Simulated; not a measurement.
## MoSi2N4/MoSi2N4 (MoSi2N4 type multilayer): the gap up the ladder of methods

Wanted: a ladder of band gaps for MoSi2N4/MoSi2N4 (MoSi2N4 type multilayer), cheapest first.

Program: an electronic-structure code. Level of theory: density functionals, hybrids and G0W0, plane waves, PAW. Results are calculated unless marked as measured.

This is a report of a sequence of runs, with most program output left out.

## (1) The structure

The cell holds 14 atoms: 2 Mo, 8 N and 4 Si. Cell: a = 2.879 Å, b = 2.879 Å, c = 56.400 Å, α = 90.0°, β = 90.0°, γ = 120.0°. Regions: layer 1 (MoSi2N4), 7 atoms (1 Mo, 4 N and 2 Si); layer 2 (MoSi2N4), 7 atoms (1 Mo, 4 N and 2 Si). Vacuum lies along c.

As a file:

```xyz
14
Lattice="2.8792 0.0000 0.0000 -1.4396 2.4934 0.0000 0.0000 0.0000 56.4000" Properties=species:S:1:pos:R:3
Mo    0.0000    0.0000   23.3914
N     0.0000    1.6623   24.6239
N     0.0000    1.6623   22.1578
Si    0.0000    1.6623   26.3574
Si    0.0000    1.6623   20.4226
N     1.4396    0.8311   26.8581
N     1.4396    0.8311   19.9114
Mo    0.0000    0.0000   33.0086
N     1.4396    0.8311   34.2422
N     1.4396    0.8311   31.7761
Si    1.4396    0.8311   35.9774
Si    1.4396    0.8311   30.0426
N     0.0000    1.6623   36.4886
N     0.0000    1.6623   29.5419
```

The structure was relaxed with PBEsol-D3(BJ). At the settings of the band run the largest force is still 0.09 eV/Å. The runs that relaxed it are not among those shown. The default PAW set here is soft_2. Its files were made with PBE. The Coulomb interaction is cut off across the vacuum.

## (2) PBEsol on the 9×9×1 mesh

The cheap functional maps the bands first; the places of the edges decide which points the dearer methods must see.

This step: DFT, PBEsol, plane waves, PAW.

input.yaml

```yaml
crystal:
  lattice:
    - [2.8791578007, 0.0, 0.0]
    - [-1.4395789003, 2.4934237969, 0.0]
    - [0.0, 0.0, 56.4]
  atoms:
    - { symbol: Mo, position: [0.0, 0.0, 0.41474025] }
    - { symbol: "N", position: [0.3333333333, 0.6666666667, 0.4365931305] }
    - { symbol: "N", position: [0.3333333333, 0.6666666667, 0.3928692636] }
    - { symbol: Si, position: [0.3333333333, 0.6666666667, 0.4673304394] }
    - { symbol: Si, position: [0.3333333333, 0.6666666667, 0.3621036953] }
    - { symbol: "N", position: [0.6666666667, 0.3333333333, 0.4762082946] }
    - { symbol: "N", position: [0.6666666667, 0.3333333333, 0.3530384025] }
    - { symbol: Mo, position: [0.0, 0.0, 0.58525975] }
    - { symbol: "N", position: [0.6666666667, 0.3333333333, 0.6071307364] }
    - { symbol: "N", position: [0.6666666667, 0.3333333333, 0.5634068695] }
    - { symbol: Si, position: [0.6666666667, 0.3333333333, 0.6378963047] }
    - { symbol: Si, position: [0.6666666667, 0.3333333333, 0.5326695606] }
    - { symbol: "N", position: [0.3333333333, 0.6666666667, 0.6469615975] }
    - { symbol: "N", position: [0.3333333333, 0.6666666667, 0.5237917054] }
  periodic: [true, true, false]
kpoints:
  mp_grid: { grid: [9, 9, 1] }
  band_path:
    path:
      - [0, 0, 0]
      - [0.5, 0, 0]
      - [0.3333333333333, 0.3333333333333, 0]
      - [0, 0, 0]
    npoints: 10
hamiltonian:
  xc: pbesol
scf:
  occupations: { method: fermi_dirac, width: 0.02 }
  n_extra_bands: 8
output:
  eigenvalues: true
  forces: true
  stress: true
  write_density: true
  write_potential: true
  elf: true
  volumetric_format: npy
```

Command:

```sh
$ dft run input.yaml --threads 4 --pin off --max-ram 17510MiB --backend cpu --events-out ev --progress --plain --runs-dir out
```

Wall time 15 s (4 threads of Arm Neoverse V1, shared host); peak memory 0.99 GiB; 59 s of CPU time.

This step gave:

* filled bands: 42
* gap: 1.677 eV
* valence top at: Γ
* conduction bottom at: K
* least direct gap: 2.143 eV
* cell height: 56.40 Å
* thickness between outer atoms: 16.58 Å
* ionisation potential (top face): 5.321 eV
* electron affinity (top face): 3.644 eV

The gap is indirect, with the least direct gap 0.47 eV higher.

## (3) PBEsol+SOC on the 9×9×1 mesh

Spin-orbit coupling can split or shift the edges; a non-collinear run measures by how much.

This step: DFT, PBEsol with spin-orbit coupling, plane waves, PAW.

input.yaml: that of step 2 with these lines changed.

```diff
@@ -24,8 +24,4 @@
   band_path:
-    path:
-      - [0, 0, 0]
-      - [0.5, 0, 0]
-      - [0.3333333333333, 0.3333333333333, 0]
-      - [0, 0, 0]
-    npoints: 10
+    path: [[0.0, 0.0, 0.0], [0.5, 0.0, 0.0], [0.3333333333, 0.3333333333, 0.0]]
+    npoints: 1
 hamiltonian:
@@ -33,4 +29,7 @@
 scf:
-  occupations: { method: fermi_dirac, width: 0.02 }
-  n_extra_bands: 8
+  occupations: { method: fixed }
+  n_extra_bands: 16
+magnetization:
+  noncollinear: true
+  spin_orbit: true
 output:
```

It took 96 s on 4 threads; peak memory 2.8 GiB; 6.2 min of CPU time.

Numbers from this step:

| Item | Value |
| --- | --- |
| gap | 1.675 eV |
| valence top at | Γ |
| conduction bottom at | K |
| least direct gap | 2.076 eV |
| cell height | 56.40 Å |
| thickness between outer atoms | 16.58 Å |
| ionisation potential (top face) | 5.322 eV |
| electron affinity (top face) | 3.647 eV |

The gap is that of PBEsol.

## (4) HSE06 on the 6×6×1 mesh

The screened hybrid is the usual rung above semilocal functionals: a quarter of exact exchange, cut off beyond a few ångström.

This step: DFT, HSE06, plane waves, PAW.

input.yaml: that of step 3 with these lines changed.

```diff
@@ -22,3 +22,3 @@
 kpoints:
-  mp_grid: { grid: [9, 9, 1] }
+  mp_grid: { grid: [6, 6, 1] }
   band_path:
@@ -27,16 +27,7 @@
 hamiltonian:
-  xc: pbesol
+  xc: hse06
 scf:
   occupations: { method: fixed }
-  n_extra_bands: 16
-magnetization:
-  noncollinear: true
-  spin_orbit: true
+  n_extra_bands: 8
 output:
   eigenvalues: true
-  forces: true
-  stress: true
-  write_density: true
-  write_potential: true
-  elf: true
-  volumetric_format: npy
```

Elapsed: 2.5 min, on 4 threads; peak memory 6.7 GiB.

This step gave:

- gap: 2.252 eV
- valence top at: Γ
- conduction bottom at: K
- least direct gap: 2.643 eV
- ionisation potential (top face): 5.849 eV
- electron affinity (top face): 3.597 eV

The gap stands +0.57 eV against PBEsol.

## (5) G0W0@PBEsol, 6×6×1 mesh, 277 empty bands, screening to 45 eV

G0W0 replaces the xc potential by the self-energy, built once from these orbitals. Only a window of levels is corrected, while the sums run over the empty bands that the input names.

This step: G0W0 on PBEsol, plane waves, PAW.

input.yaml: that of step 4 with these lines changed.

```diff
@@ -23,11 +23,12 @@
   mp_grid: { grid: [6, 6, 1] }
-  band_path:
-    path: [[0.0, 0.0, 0.0], [0.5, 0.0, 0.0], [0.3333333333, 0.3333333333, 0.0]]
-    npoints: 1
 hamiltonian:
-  xc: hse06
+  xc: pbesol
 scf:
   occupations: { method: fixed }
-  n_extra_bands: 8
-output:
-  eigenvalues: true
+  convergence: { dr2_threshold: 1.0e-10 }
+gw:
+  n_empty_bands: 277
+  ecut_chi: 45.0
+  qp_bands: [v4, c4]
+  qp_kpoints: band_edges
+  screening: { model: contour_deformation }
```

It took 2.7 min on 4 threads; peak memory 2.1 GiB.

Numbers from this step:

```
bands summed                                 : 319
plane waves in the screening matrix          : 307
G0W0 gap on the mesh                         : 2.472 eV
k of the valence top                         : 0, 0, 0
k of the conduction bottom                   : 0.3333, 0.3333, 0
starting gap on the mesh                     : 1.677 eV
least direct G0W0 gap on the computed points : 2.876 eV
```

The gap on the mesh goes from 1.68 eV to 2.47 eV, a correction of +0.79 eV. Between the two edge states, bare exchange in place of the xc potential would open the gap by 5.51 eV, and correlation takes back 4.72 eV.

## (6) The ladder

Times are wall times on 4 threads of Arm Neoverse V1, shared host, good to a factor of about two. G0W0 rows are gaps on the mesh, lowered by the amount that the mesh misses the start's edges, a rough step that assumes the same correction there, and left as they are where G0W0 moved an edge. Each GW time includes its own self-consistent start, and the row with a band path holds that path's cost.

```csv
level,mesh,"empty bands, cutoff",gap (eV),least direct gap (eV),time
PBEsol,9×9×1,-,1.68,2.14,15 s
PBEsol+SOC,9×9×1,-,1.68,2.08,96 s
HSE06,6×6×1,-,2.25,2.64,2.5 min
G0W0@PBEsol,6×6×1,"277, 45 eV",2.47,-,2.7 min
```

## (7) Summary of results

```json
{"PBEsol": "1.68 eV", "PBEsol+SOC": "1.68 eV", "HSE06": "2.25 eV", "G0W0@PBEsol": "2.47 eV (319 bands)", "how G0W0 is read": "gap on the mesh, lowered by the amount that the mesh misses the start's edges, a rough step that assumes the same correction there", "known limits": "not at the basis limit; coarse mesh for a sheet; no spin-orbit coupling"}
```

**Reading.** The lowest rung within 0.25 eV of G0W0@PBEsol is HSE06 (2.25 eV). Of the functionals, HSE06 lies nearest G0W0@PBEsol (−0.22 eV). Spin-orbit coupling changes the PBEsol gap by −0.002 eV; only rows marked SOC hold it. Bands and cutoff are finite, so the gap is not at the basis limit. The miss can reach some tenths of an eV and take either sign; the mesh is an error of its own. The mesh in the plane is coarse for a sheet; gap and any exciton binding can still move on denser ones.

[Paths, hosts, dates, memory and timing lines, banners, echoed tables and standing remarks are left out of the program output.]

[Logs are printed without paths, hosts, clocks, repeated set-up lines and the standing remarks that a program may print on its own settings, such as how far it seeks lower states.]

[Runs of the session that timed out or met a known fault of the program may be left out.]

[Cells called generated may have been cut or substituted from an entry of the Crystallography Open Database or the Materials Project.]

[Hosts, paths, dates, database ids (printed as entryN), source tags and the programs' standing remarks are cut or masked in the printed files.]
